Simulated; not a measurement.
# One crystal, many levels of theory: WS2/WSe2 (heterobilayer), part 2 of 2

Wanted: a ladder of band gaps for WS2/WSe2 (heterobilayer), from density functionals to G0W0.

Density functionals, hybrids and G0W0, plane waves, PAW. Known limits of the many-body steps: finite bands, screening cutoff and k mesh; no spin-orbit coupling in G0W0.

So far. Step 4 (HSE06 on the 9×9×1 mesh): Over mesh and listed points the gap is 1.385 eV, direct, at k = (0.333, 0.333, 0.000). HSE06 against PBE: 1.385 − 0.978 = +0.407 eV, with the same mesh, files and cutoff, and both edges at the same k points. Step 5 (G0W0@PBE, 9×9×1 mesh, 733 empty bands, screening to 90 …): Over 9 of 12 irreducible mesh points the G0W0 gap is 1.646 eV, direct, at k = (0.333, 0.333, 0.000). The PBE gap of this run on the mesh is 0.978 eV.

In doubt: masses and optical values from hybrid runs of this build are listed as unsure (step 6), which bears on the screening that GW takes from such a start.

## (6) G0W0@HSE06, 9×9×1 mesh, 340 empty bands, screening to 54 eV

This step: G0W0 on HSE06, plane waves, PAW.

input.yaml reads:

```yaml
crystal:
  lattice:
    - [3.2169147064, 0.0, 0.0]
    - [-1.6084573532, 2.7859298575, 0.0]
    - [0.0, 0.0, 42.2]
  atoms:
    - { symbol: W, position: [0.3333333333, 0.6666666667, 0.4241976863] }
    - { symbol: S, position: [0.6666666667, 0.3333333333, 0.4610237451] }
    - { symbol: S, position: [0.6666666667, 0.3333333333, 0.3873417235] }
    - { symbol: W, position: [0.6666666667, 0.3333333333, 0.5721340865] }
    - { symbol: Se, position: [0.3333333333, 0.6666666667, 0.6126582765] }
    - { symbol: Se, position: [0.3333333333, 0.6666666667, 0.5316312001] }
  periodic: [true, true, false]
kpoints:
  mp_grid: { grid: [9, 9, 1] }
hamiltonian:
  xc: hse06
scf:
  occupations: { method: fixed }
gw:
  n_empty_bands: 340
  ecut_chi: 54
  qp_bands: [v2, c2]
  qp_kpoints: band_edges
  screening: { model: contour_deformation }
```

Started as:

```console
$ dft run input.yaml --threads 3 --pin off --max-ram 92160MiB --backend cuda --events-out ev --progress --plain --runs-dir out --devices 1 --max-vram 13GiB  # rebuilt from the run's record
```

Numbers of over 12 decimals in the logs are rounded to 6 here.

The log of the run:

```text
GPUs: using 1 of 1 available (devices: 1).
[...]
GPU FFT provider: cuFFT
GPU libraries: cuBLAS 13.8.2, cuFFT 12.4.0, cuSOLVER 12.3.4
Crystal: 6 atoms, lattice volume = 378.201 Å³
Basis set: ecut = 420 eV, 7521 PW (Γ)
Bands: 44, of which v1, the nominal top of the filled ones, is band 36 counted from 1 (35 counted from 0)
Symmetry: 6 space group operations
[...]
k-points: 12 of 81 (time reversal used)
[...]
1    37     -2.8194   -13.2222    -3.4684   -17.2255  0.7690    -2.2792    -2.2846  root
     1    38     -2.7204   -13.5059    -3.7315   -17.8003  0.7758    -2.1519    -2.1575  root
[...]
11    35     -6.1705   -18.6077     0.5731   -18.2675  0.7750    -5.9382    -5.9376  root
    11    36     -5.4119   -18.2414     0.6453   -17.8171  0.7761    -5.1914    -5.1909  root
    11    37     -4.0265   -15.6486    -3.0850   -19.3596  0.7747    -3.3950    -3.4006  root
    11    38     -2.9105   -15.5787    -3.3916   -19.5335  0.7717    -2.3424    -2.3473  root
[key lines of the parts left out:]
Free energy (F): -33521.942217 eV
Fermi energy:    -5.411872 eV
```

Elapsed: 2.4 min, on 1 × NVIDIA H100 80GB HBM3 (shared by 6 runs) with 3 threads of AMD EPYC 7R13 (Zen 3), shared host; peak memory 3.2 GiB; 3.2 min of CPU time.

This step gave:

- bands summed: 376
- plane waves in the screening matrix: 297
- G0W0 gap over the corrected points: 1.790 eV
- k of the valence top: 0.3333, 0.3333, 0
- k of the conduction bottom: 0.3333, 0.3333, 0
- starting gap on the mesh: 1.385 eV
- Z at the valence top: 0.7761
- Z at the conduction bottom: 0.7747
- least direct G0W0 gap over the corrected points: 1.790 eV

Over 7 of 12 irreducible mesh points the G0W0 gap is 1.790 eV, direct, at k = (0.333, 0.333, 0.000). The HSE06 gap of this run on the mesh is 1.385 eV. The two states that bound the G0W0 gap lie that far apart at the start, so the correction of the gap is 1.790 − 1.385 = +0.405 eV. G0W0@HSE06 against G0W0@PBE with 769 bands: 1.790 − 1.646 = +0.144 eV. The runs also differ in empty bands (733 and 340) and screening cutoff (eV) (90.0 and 54), so how much of this comes from the start alone is not known.

## (7) The ladder

Each gap is the least one over the points named; times are wall times on shared hosts, not benchmarks. A G0W0 time includes the run's own self-consistent start. Runs with listed points see these and the mesh alone, so an edge that moves elsewhere is missed. Rows marked * are further runs, not shown as steps, whose inputs differ from the G0W0 step on the same start in the columns given; solver thresholds can differ too.

| level | mesh | files, cutoff | bands summed, screening | points | gap (eV) | valence top | conduction bottom | least direct gap (eV) | time |
| --- | --- | --- | --- | --- | --- | --- | --- | --- | --- |
| PBE | 9×9×1 | soft_2 PAW, 420 eV | - | mesh and path | 0.978 | (0.333, 0.333, 0.000) | (0.333, 0.333, 0.000) | 0.978 | 9.9 s |
| PBE+SOC | 9×9×1 | soft_2 PAW, 420 eV | - | mesh and listed points | 0.735 | (0.333, 0.333, 0.000) | (0.333, 0.333, 0.000) | 0.735 | 13 s |
| HSE06 | 9×9×1 | soft_2 PAW, 420 eV | - | mesh and listed points | 1.385 | (0.333, 0.333, 0.000) | (0.333, 0.333, 0.000) | 1.385 | 51 s |
| G0W0@PBE* | 9×9×1 | soft_2 PAW, 420 eV | 339, 50 eV | 9 of 12 irreducible mesh points | 1.662 | (0.333, 0.333, 0.000) | (0.333, 0.333, 0.000) | 1.662 | 38 s |
| G0W0@PBE | 9×9×1 | soft_2 PAW, 420 eV | 769, 90 eV | 9 of 12 irreducible mesh points | 1.646 | (0.333, 0.333, 0.000) | (0.333, 0.333, 0.000) | 1.646 | 1.8 min |
| G0W0@HSE06 | 9×9×1 | soft_2 PAW, 420 eV | 376, 54 eV | 7 of 12 irreducible mesh points | 1.790 | (0.333, 0.333, 0.000) | (0.333, 0.333, 0.000) | 1.790 | 2.4 min |

## (8) Results

```json
{"PBE, over mesh and path": "0.978 eV", "PBE+SOC, over mesh and listed points": "0.735 eV", "HSE06, over mesh and listed points": "1.385 eV", "G0W0@PBE (769 bands, 9×9×1), over 9 of 12 irreducible mesh points": "1.646 eV", "G0W0@HSE06, over 7 of 12 irreducible mesh points": "1.790 eV", "known limits": "finite bands, screening cutoff and k mesh; no spin-orbit coupling in G0W0"}
```

The rows run from 0.735 eV (PBE+SOC) to 1.790 eV (G0W0@HSE06). They differ in bands and screening cutoff of G0W0 and the points over which the gap was sought as well as in level, so only pairs that share these are like for like. PBE+SOC against PBE: 0.735 − 0.978 = −0.243 eV, with the same mesh, set of files (read in its fully relativistic form for the spin-orbit run) and cutoff, and both edges at the same k points. The spin-orbit run sees mesh and listed points alone, so its gap is an upper bound: the coupling can move an edge off these points, the more so as this crystal has no centre of inversion, and the change over the zone, its sign included where it is small, is not known. HSE06 against PBE: 1.385 − 0.978 = +0.407 eV, with the same mesh, files and cutoff, and both edges at the same k points. G0W0@PBE (769 bands, 9×9×1) moves the gap of its own start on the mesh by 1.646 − 0.978 = +0.668 eV, between the same two levels. Both edges that PBE shows over mesh and path lie at k points where levels were corrected. Levels at other points were not corrected, so a lower G0W0 gap elsewhere in the zone is not ruled out. G0W0@HSE06 moves the gap of its own start on the mesh by 1.790 − 1.385 = +0.405 eV, between the same two levels. Both edges that HSE06 shows over mesh and listed points lie at k points where levels were corrected. Levels at other points were not corrected, so a lower G0W0 gap elsewhere in the zone is not ruled out. What spin-orbit coupling does to the G0W0 levels was not computed, so no sum with the G0W0 gap is formed. For G0W0@PBE: from 339 bands and 50 eV to 769 bands and 90 eV the gap moves by 1.646 − 1.662 = −0.016 eV; bands and screening cutoff rise together, so their parts are not told apart. Two runs can't test a law of convergence, so the limit is not known. The other G0W0 rows are shown at one basis each (376 bands), so their distance from the limit is not known here. For G0W0@PBE (769 bands, 9×9×1): the program's warnings for this run: eigensolver not converged. For the further run with 339 bands on the 9×9×1 mesh, the program warns: eigensolver not converged. The G0W0 runs are scalar-relativistic. No pair of G0W0 runs that differ in the mesh alone is shown (9×9×1 is a supercell whose nearest images lie 29 Å apart), so the error from the mesh is not known here. G0W0 is shown with one set of atomic data (soft_2 PAW), so the error from the files is not known here.

[Paths, hosts, dates, memory and timing lines, banners, echoed tables and standing remarks are left out of the program output.]

[Logs are printed without paths, hosts, clocks, repeated set-up lines and the standing remarks that a program may print on its own settings, such as how far it seeks lower states.]

[Runs of the session that timed out or met a known fault of the program may be left out.]

[Cells called generated may have been cut or substituted from an entry of the Crystallography Open Database or the Materials Project.]

[Hosts, paths, dates, database ids (printed as entryN), source tags and the programs' standing remarks are cut or masked in the printed files.]
